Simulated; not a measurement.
**Ru(0001) / 4.5 Å / 7 layers Rh(111) / 5.5 Å / Ru(0001) under bias**

Wanted: I(V), the biased transmission and the potential profile of Ru(0001) / 4.5 Å / 7 layers Rh(111) / 5.5 Å / Ru(0001).

Main program and level: unnamed code; plane-wave DFT, PBE, PAW files; density and current solved under bias between two reservoirs (Landauer), atoms on ideal sites; PAW set soft_1.

## (1) Starting point

The cell holds 31 atoms: 24 Ru and 7 Rh. Cell: a = 2.706 Å, b = 2.706 Å, c = 84.114 Å, α = 90.0°, β = 90.0°, γ = 120.0°. It derives from Ru and Rh. Regions: left lead, 12 atoms (12 Ru); right lead, 12 atoms (12 Ru); film, 7 atoms (7 Rh). Vacuum lies along c.

## (2) With a voltage probe of 100 meV

The density is solved on a 8×8 mesh with one point along the slab's normal, since vacuum closes the cell; the transmission takes a finer 16×16 mesh, because tunnelling weighs small parts of the zone. The current is taken at 300 K, and the energy step of 0.036 eV resolves that Fermi function; the density is filled with the wider smearing of 0.1 eV, which the coarser mesh needs. The outer part of each lead acts as a reservoir. The middle film gets a voltage probe: a level width of 0.1 eV and a Fermi level of its own, at which no net current enters it.

Contents of input.yaml:

```yaml
crystal:
  lattice:
    - [2.7058, 0.0, 0.0]
    - [-1.3529, 2.3432915376, 0.0]
    - [0.0, 0.0, 84.1140512517]
  atoms:
    - { symbol: Ru, position: [0.3333333333, 0.6666666667, 0.0832203407] }
    - { symbol: Ru, position: [0.6666666667, 0.3333333333, 0.1086732819] }
    - { symbol: Ru, position: [0.3333333333, 0.6666666667, 0.1341262231] }
    - { symbol: Ru, position: [0.6666666667, 0.3333333333, 0.1595791642] }
    - { symbol: Ru, position: [0.3333333333, 0.6666666667, 0.1850321054] }
    - { symbol: Ru, position: [0.6666666667, 0.3333333333, 0.2104850466] }
    - { symbol: Ru, position: [0.3333333333, 0.6666666667, 0.2359379878] }
    - { symbol: Ru, position: [0.6666666667, 0.3333333333, 0.261390929] }
    - { symbol: Ru, position: [0.3333333333, 0.6666666667, 0.2868438702] }
    - { symbol: Ru, position: [0.6666666667, 0.3333333333, 0.3122968114] }
    - { symbol: Ru, position: [0.3333333333, 0.6666666667, 0.3377497526] }
    - { symbol: Ru, position: [0.6666666667, 0.3333333333, 0.3632026938] }
    - { symbol: Rh, position: [0.0, 0.0, 0.4167014842] }
    - { symbol: Rh, position: [0.3333333333, 0.6666666667, 0.4424862195] }
    - { symbol: Rh, position: [0.6666666667, 0.3333333333, 0.4682709547] }
    - { symbol: Rh, position: [0.0, 0.0, 0.49405569] }
    - { symbol: Rh, position: [0.3333333333, 0.6666666667, 0.5198404252] }
    - { symbol: Rh, position: [0.6666666667, 0.3333333333, 0.5456251604] }
    - { symbol: Rh, position: [0.0, 0.0, 0.5714098957] }
    - { symbol: Ru, position: [0.6666666667, 0.3333333333, 0.6367973062] }
    - { symbol: Ru, position: [0.3333333333, 0.6666666667, 0.6622502474] }
    - { symbol: Ru, position: [0.6666666667, 0.3333333333, 0.6877031886] }
    - { symbol: Ru, position: [0.3333333333, 0.6666666667, 0.7131561298] }
    - { symbol: Ru, position: [0.6666666667, 0.3333333333, 0.738609071] }
    - { symbol: Ru, position: [0.3333333333, 0.6666666667, 0.7640620122] }
    - { symbol: Ru, position: [0.6666666667, 0.3333333333, 0.7895149534] }
    - { symbol: Ru, position: [0.3333333333, 0.6666666667, 0.8149678946] }
    - { symbol: Ru, position: [0.6666666667, 0.3333333333, 0.8404208358] }
    - { symbol: Ru, position: [0.3333333333, 0.6666666667, 0.8658737769] }
    - { symbol: Ru, position: [0.6666666667, 0.3333333333, 0.8913267181] }
    - { symbol: Ru, position: [0.3333333333, 0.6666666667, 0.9167796593] }
kpoints:
  mp_grid: { grid: [8, 8, 1] }
hamiltonian:
  xc: pbe
  pseudopotentials: { kind: paw, paw: { folder: soft_1 } }
scf:
  occupations: { method: fermi_dirac, width: 0.1 }
  max_iter: 80
output:
  current_voltage:
    leads: [[5, 7], [24, 26]]
    bias: [0.5]
    kmesh: [16, 16]
    de: 0.036
    electrode_ends: [11, 19]
    voltage_probe: { sites: [12, 18], broadening: 0.1 }
  write_potential: true
  write_density: true
  volumetric_format: npy
```

Run with:

```console
$ dft run input.yaml --threads 4 --pin off --max-ram 15360MiB --backend cpu --events-out ev --progress --plain --runs-dir out
```

Numbers of over 12 decimals in the logs are rounded to 6 here.

The log of the run:

```text
Engine: dft, aarch64-unknown-linux-gnu
Pseudopotentials: kind: paw
Pseudopotential: Ru, paw, valence charge 16, recommended cutoff 420 eV (normal), soft_1/Ru.paw
Pseudopotential: Rh, paw, valence charge 17, recommended cutoff 420 eV (normal), soft_1/Rh.paw
Functional definition: PBE
  parameter kappa = 0.804
  parameter beta = 0.066725
  exchange = pbe_x(kappa = kappa, mu = beta*pi^2/3)
  correlation = pbe_c(beta = beta)
Crystal: 31 atoms, lattice volume = 533.323 Å³
Basis set: ecut = 420 eV, 10535 PW (Γ)
Bands: 302, of which v1, the nominal top of the filled ones, is band 252 counted from 1 (251 counted from 0)
Symmetry: 6 space group operations
Space group: P3m1 (ITA 156), of the structure as read, at distance tolerance 8.1e-5 Å
k-points: 10 of 64 (time reversal used)
Non-local potential: Ru, projectors of the file, l = 0: 3, l = 1: 2, l = 2: 2, l = 3: 1
Non-local potential: Rh, projectors of the file, l = 0: 3, l = 1: 2, l = 2: 2, l = 3: 1
PAW form: soft (Blöchl's): semilocal exchange-correlation on the pseudo side does not see the compensation charge
PAW one-centre angular grid: Ru, 590 points (default); XC on 64 Gauss nodes
PAW one-centre angular grid: Rh, 590 points (default); XC on 64 Gauss nodes
Initial wavefunctions: pseudopotential atomic-orbital guess
Functional: x = pbe(κ = 0.804, μ = 0.219515), c = pbe(β = 0.066725)
SCF iter   1: F=—  HF=-185923.713525 eV  |F-HF|=—  |Δ(HF+E_count)|=         —  Δρ=1.06e-1  dr2=5.04e2  ethr=3.10e-3  ⟨swp⟩=6.8  Hψ=10908  notcnv=0  defer=20
preconditioner: auto → LDOS  [metal: Δε(μ)=0.010 eV  Ē_g=5.278 eV  σ=0.100 eV  W_gap=0.03  n_scr=126 (ndim 8)  ℏωp=25.7 eV  f_vac=0.177  D(μ)=27.49/eV (n_scr^D=314)  β→1.0]
SCF iter   2: F=—  HF=-185927.752719 eV  |F-HF|=—  |Δ(HF+E_count)|=    4.04e0  Δρ=1.17e-1  dr2=2.39e2  ethr=3.10e-3  ⟨swp⟩=3.7  Hψ=8190  notcnv=0  defer=49
SCF iter   3: F=—  HF=-185905.083888 eV  |F-HF|=—  |Δ(HF+E_count)|=    2.27e1  Δρ=7.95e-3  dr2=4.42e0  ethr=3.10e-3  ⟨swp⟩=2.6  Hψ=6752  notcnv=0  defer=71
SCF iter   4: F=—  HF=-185904.979763 eV  |F-HF|=—  |Δ(HF+E_count)|=   1.04e-1  Δρ=3.69e-3  dr2=4.80e-1  ethr=8.79e-4  ⟨swp⟩=2.4  Hψ=4734  notcnv=0  defer=71
SCF iter   5: F=—  HF=-185904.968837 eV  |F-HF|=—  |Δ(HF+E_count)|=   1.09e-2  Δρ=1.68e-3  dr2=4.66e-1  ethr=9.55e-5  ⟨swp⟩=2.6  Hψ=5501  notcnv=0  defer=67
SCF iter   6: F=—  HF=-185904.962524 eV  |F-HF|=—  |Δ(HF+E_count)|=   6.31e-3  Δρ=3.76e-4  dr2=3.52e-3  ethr=9.26e-5  ⟨swp⟩=1.9  Hψ=3623  notcnv=0  defer=67
SCF iter   7: F=—  HF=-185904.962242 eV  |F-HF|=—  |Δ(HF+E_count)|=   2.82e-4  Δρ=1.35e-4  dr2=1.77e-3  ethr=6.99e-7  ⟨swp⟩=3.0  Hψ=5906  notcnv=0  defer=61
SCF iter   8: F=—  HF=-185904.962263 eV  |F-HF|=—  |Δ(HF+E_count)|=   2.09e-5  Δρ=6.68e-5  dr2=1.06e-4  ethr=3.53e-7  ⟨swp⟩=1.6  Hψ=3081  notcnv=0  defer=61
SCF iter   9: F=—  HF=-185904.962288 eV  |F-HF|=—  |Δ(HF+E_count)|=   2.59e-5  Δρ=2.70e-5  dr2=7.88e-6  ethr=2.10e-8  ⟨swp⟩=2.3  Hψ=4321  notcnv=0  defer=61
SCF iter  10: F=—  HF=-185904.963784 eV  |F-HF|=—  |Δ(HF+E_count)|=   1.50e-3  Δρ=1.16e-5  dr2=1.65e-6  ethr=1.57e-9  ⟨swp⟩=2.9  Hψ=6018  notcnv=0  defer=61
SCF iter  11: F=—  HF=-185904.963785 eV  |F-HF|=—  |Δ(HF+E_count)|=   1.18e-7  Δρ=4.31e-6  dr2=5.07e-7  ethr=3.27e-10  ⟨swp⟩=2.8  Hψ=5053  notcnv=0  defer=61
SCF iter  12: F=—  HF=-185904.963785 eV  |F-HF|=—  |Δ(HF+E_count)|=   7.11e-8  Δρ=1.73e-6  dr2=1.18e-7  ethr=1.01e-10  ⟨swp⟩=2.1  Hψ=4476  notcnv=0  defer=61
SCF iter  13: F=-185904.963785 eV  HF=-185904.963785 eV  |F-HF|=1.08e-8  |Δ(HF+E_count)|=   1.31e-8  Δρ=7.39e-7  dr2=1.30e-8  ethr=1.99e-11  ⟨swp⟩=8.6  Hψ=7093  notcnv=0
SCF 1 converged in 13 iterations: F = -185904.963785 eV  dr2 = 1.30e-8
  greatest PAW one-centre occupation: 1.000 electrons in one spin orbital (limit 2), on the Rh atom at site 14 (counted from 0), in its partial waves of l = 0
bias +0 V, iteration  1: dr2 4.07e-1 eV, mean Fermi level 17.2513 eV
bias +0 V, iteration  2: dr2 1.35e-2 eV, mean Fermi level 17.2533 eV
bias +0 V, iteration  3: dr2 2.55e-3 eV, mean Fermi level 17.2537 eV
bias +0 V, iteration  4: dr2 3.62e-4 eV, mean Fermi level 17.2541 eV
bias +0 V, iteration  5: dr2 1.40e-5 eV, mean Fermi level 17.2543 eV
bias +0 V, iteration  6: dr2 1.29e-6 eV, mean Fermi level 17.2543 eV
bias +0 V, iteration  7: dr2 1.73e-7 eV, mean Fermi level 17.2544 eV
bias +0 V, iteration  8: dr2 1.57e-8 eV, mean Fermi level 17.2544 eV
transmission: 228 of 2280 steps passed
transmission: 456 of 2280 steps passed
[...]
transmission: 2280 of 2280 steps passed
bias +0.5 V, iteration  1: dr2 1.47e3 eV, mean Fermi level 17.2079 eV
bias +0.5 V, iteration  2: dr2 1.91e2 eV, mean Fermi level 17.2147 eV
bias +0.5 V, iteration  3: dr2 1.27e1 eV, mean Fermi level 17.2182 eV
bias +0.5 V, iteration  4: dr2 1.50e-1 eV, mean Fermi level 17.2198 eV
bias +0.5 V, iteration  5: dr2 1.01e-2 eV, mean Fermi level 17.2205 eV
bias +0.5 V, iteration  6: dr2 1.97e-4 eV, mean Fermi level 17.2204 eV
bias +0.5 V, iteration  7: dr2 3.70e-5 eV, mean Fermi level 17.2203 eV
bias +0.5 V, iteration  8: dr2 1.01e-5 eV, mean Fermi level 17.2203 eV
bias +0.5 V, iteration  9: dr2 1.18e-6 eV, mean Fermi level 17.2202 eV
bias +0.5 V, iteration 10: dr2 4.17e-8 eV, mean Fermi level 17.2202 eV
transmission: 228 of 2280 steps passed
transmission: 456 of 2280 steps passed
[...]
transmission: 2280 of 2280 steps passed
bias +0.5 V, iteration  1: dr2 1.75e1 eV, mean Fermi level 17.2385 eV
bias +0.5 V, iteration  2: dr2 7.06e-1 eV, mean Fermi level 17.2335 eV
bias +0.5 V, iteration  3: dr2 2.40e-2 eV, mean Fermi level 17.2325 eV
bias +0.5 V, iteration  4: dr2 2.56e-3 eV, mean Fermi level 17.2322 eV
bias +0.5 V, iteration  5: dr2 6.08e-5 eV, mean Fermi level 17.2321 eV
bias +0.5 V, iteration  6: dr2 5.51e-6 eV, mean Fermi level 17.2321 eV
bias +0.5 V, iteration  7: dr2 1.80e-6 eV, mean Fermi level 17.2322 eV
bias +0.5 V, iteration  8: dr2 2.89e-7 eV, mean Fermi level 17.2322 eV
bias +0.5 V, iteration  9: dr2 3.16e-8 eV, mean Fermi level 17.2322 eV
transmission: 228 of 2280 steps passed
transmission: 456 of 2280 steps passed
[...]
transmission: 2280 of 2280 steps passed
bias +0.5 V, iteration  1: dr2 5.71e0 eV, mean Fermi level 17.2217 eV
bias +0.5 V, iteration  2: dr2 3.83e-1 eV, mean Fermi level 17.2242 eV
bias +0.5 V, iteration  3: dr2 1.22e-2 eV, mean Fermi level 17.2250 eV
bias +0.5 V, iteration  4: dr2 1.20e-3 eV, mean Fermi level 17.2253 eV
bias +0.5 V, iteration  5: dr2 2.62e-5 eV, mean Fermi level 17.2253 eV
bias +0.5 V, iteration  6: dr2 3.20e-6 eV, mean Fermi level 17.2253 eV
bias +0.5 V, iteration  7: dr2 5.16e-7 eV, mean Fermi level 17.2253 eV
bias +0.5 V, iteration  8: dr2 1.03e-7 eV, mean Fermi level 17.2253 eV
bias +0.5 V, iteration  9: dr2 9.20e-9 eV, mean Fermi level 17.2253 eV
transmission: 228 of 2280 steps passed
transmission: 456 of 2280 steps passed
[...]
transmission: 2280 of 2280 steps passed
WARN: The output density's exchange-correlation potential varies sharply where the density is thin. Do not read a vacuum level from v_tot or v_xc, or from such a field of the output density. On a cell that repeats whose density bears no net charge and no dipole along the vacuum's axis use v_es (v_loc + v_h of the components); under efield.dipole_correction with no amplitude use v_es + v_field, which holds any externa [...]
SCF converged after 13 iterations
Free energy (F): -185904.963785 eV
Harris-Foulkes:  -185904.963785 eV  (|F-HF|=1.08e-8)
Internal energy: -185903.852028 eV  (E = F + TS)
E sigma→0 (E₀):  -185904.407906 eV
Entropy (-TS):   -1.111757 eV (-35.863 meV/atom)
Fermi energy:    17.246703 eV
--- Per-component energies (eV) ---
  E_band       = -4834.885861
  E_kinetic    = 14792.251399
  E_local      = -798445.357716  (includes V_loc(G=0)·N_el)
  E_nonlocal   = 11996.894736
  E_hartree    = 391316.346108
  E_xc         = -5484.731085
  E_vxc        = -6921.329967  (∫ρ·V_xc dr)
  E_paw        = -109261.238921  (= ΣΔE_a)
  E_vpaw       = -8890.056950  (= ΣTr[D̂ρ^β])
  E_aug_tail   = 0.015712  (compensation charges beyond the density's cutoff)
  E_ewald      = 309181.967739
  E_smearing   = -1.111757  (= −TS)
  E_closure    = 0.000000  (closes the sum)
  Σ components = -185904.963785   (vs F -185904.963785, Δ=0.00e0)
--- Band table (eV; the first three rows and the last of 10) ---
  k-point 0: bands = [... 248 lower, 16.2470, 16.2470, 16.2480, 16.2480, 16.3147, 16.3147, 16.5799, 16.5825, ... 46 higher]
  k-point 1: bands = [... 248 lower, 15.8845, 15.9807, 16.0900, 16.1397, 16.1411, 16.1472, 16.2066, 16.2510, ... 46 higher]
  k-point 2: bands = [... 248 lower, 16.5311, 16.5316, 16.5562, 16.6229, 16.6374, 16.6679, 16.6789, 16.7105, ... 46 higher]
  k-point 9: bands = [... 248 lower, 17.7080, 17.7594, 17.7851, 17.9064, 17.9091, 17.9210, 17.9231, 18.1682, ... 46 higher]
--- Current–voltage curve ---
  leads      : [5, 7] from 7.00 to 30.55 and [24, 26] from 53.56 to 77.11 Å, reservoirs outside 21.99 and 62.13
  electrodes : end at 30.55 and 53.56 Å
  density    : 534 bands, filled at a thermal energy of 1.000e-1 eV; current at 300 K
  bias (V)   current (A)   every other point   every other energy   edges, levels   drop (V)   electrons moved   misfit (meV)   iterations
        +0      0.0000e0            0.0000e0             0.0000e0        0.0000e0     +0.000            0.00e0           60.9   8
      +0.5     1.2779e-6           9.0092e-7            1.2772e-6       1.9380e-8     +0.485           5.68e-3           67.2   28
  At 0 V the conductance is 1.9039e-6 S, 3.0028e13 S/m².
```

The job ended after 29 min (4 threads of Arm Neoverse V1, shared host; peak memory 6.2 GiB; 1.6 h of CPU time).

The column dr2 measures how far the density is from self-consistency, as an energy; F and HF (Harris–Foulkes) agree once it is small.

Numbers from this step:

```yaml
free_energy: -185904.9638 eV
energy_at_zero_smearing: -185904.4079 eV
fermi_energy: 17.25 eV
conductance_at_0_v: 3.00e13 S/m²
conductance_at_0_v_per_cell: 0.02457 G₀
current_at_0p5_v: 1.28e-6 A
voltage_drop_at_0p5_v: 0.4853 V
cell_area: 6.340 Å²
i_v_at_the_lowest_positive_bias_per_cell: 0.03299 G₀
```

Cell area 6.340 Å². The current through one cell, I by bias:

| bias (V) | current through one cell, I (μA) |
| --- | --- |
| 0.000 | 0 |
| 0.500 | 1.28 |

Curves for up to five of the biases; the window between the two Fermi levels is ±V/2. Transmission per spin, zone mean against energy, zero at the mean Fermi level; read off at these points:

| energy (eV) | 0 V | 0.5 V |
| --- | --- | --- |
| -0.540 | - | 0.00434 |
| -0.504 | - | 0.00462 |
| -0.468 | - | 0.00548 |
| -0.432 | - | 0.00611 |
| -0.396 | - | 0.00642 |
| -0.360 | - | 0.00807 |
| -0.324 | - | 0.00770 |
| -0.288 | 0.00920 | 0.00693 |
| -0.252 | 0.00978 | 0.00620 |
| -0.216 | 0.00993 | 0.00591 |
| -0.180 | 0.00929 | 0.00685 |
| -0.144 | 0.00835 | 0.00665 |
| -0.108 | 0.00756 | 0.00633 |
| -0.072 | 0.00682 | 0.00621 |
| -0.036 | 0.00608 | 0.00631 |
| 0.000 | 0.00534 | 0.00660 |
| 0.036 | 0.00484 | 0.00679 |
| 0.072 | 0.00545 | 0.00664 |
| 0.108 | 0.00670 | 0.00618 |
| 0.144 | 0.00752 | 0.00566 |
| 0.180 | 0.00749 | 0.00521 |
| 0.216 | 0.00794 | 0.00483 |
| 0.252 | 0.00973 | 0.00443 |
| 0.288 | 0.00955 | 0.00435 |
| 0.324 | - | 0.00447 |
| 0.360 | - | 0.00478 |
| 0.396 | - | 0.00499 |
| 0.432 | - | 0.00481 |
| 0.468 | - | 0.00593 |
| 0.504 | - | 0.00633 |
| 0.540 | - | 0.00593 |

Open channels of the leads at 0 V, zone mean against energy, zero at the Fermi level:

| energy (eV) | channels left | channels right |
| --- | --- | --- |
| -0.288 | 1.5 | 1.5 |
| -0.252 | 1.5 | 1.5 |
| -0.216 | 1.5 | 1.5 |
| -0.180 | 1.55 | 1.55 |
| -0.144 | 1.45 | 1.45 |
| -0.108 | 1.45 | 1.45 |
| -0.072 | 1.45 | 1.45 |
| -0.036 | 1.48 | 1.48 |
| 0.000 | 1.48 | 1.48 |
| 0.036 | 1.31 | 1.31 |
| 0.072 | 1.31 | 1.31 |
| 0.108 | 1.34 | 1.34 |
| 0.144 | 1.29 | 1.29 |
| 0.180 | 1.34 | 1.34 |
| 0.216 | 1.48 | 1.48 |
| 0.252 | 1.48 | 1.48 |
| 0.288 | 1.48 | 1.48 |

The Hartree potential energy less that at 0 V, planar mean, 0.5 V by z:

| z (Å) | Hartree potential energy less that at 0 V, planar mean, 0.5 V (eV) |
| --- | --- |
| 5 | 0.202 |
| 10 | 0.221 |
| 15 | 0.218 |
| 20 | 0.214 |
| 25 | 0.207 |
| 30 | 0.207 |
| 35 | 0.123 |
| 40 | 0.125 |
| 45 | 0.122 |
| 50 | 0.0451 |
| 55 | -0.274 |
| 60 | -0.276 |
| 65 | -0.274 |
| 70 | -0.278 |
| 75 | -0.279 |
| 80 | -0.226 |

The biased cycles converged, and the potential of a lead differs from one period to the next by at most 67 meV, more than the few hundredths of an eV wanted.

By hand: at 0.5 V the transmission averages 0.00617 per spin between −V/2 and V/2, so I ≈ G0 T V = 7.748×10⁻⁵ S × 0.00617 × 0.5 V = 2.4e-7 A, against 1.3e-6 A from the program's sum. The listed transmission is the coherent part alone; the rest of the current passes by way of the voltage probe.

(Continued in part 2 of 2.)

[Logs are printed without paths, hosts, clocks, repeated set-up lines and the standing remarks that a program may print on its own settings, such as how far it seeks lower states.]

[Hosts, paths, dates, database ids (printed as entryN), source tags and the programs' standing remarks are cut or masked in the printed files.]
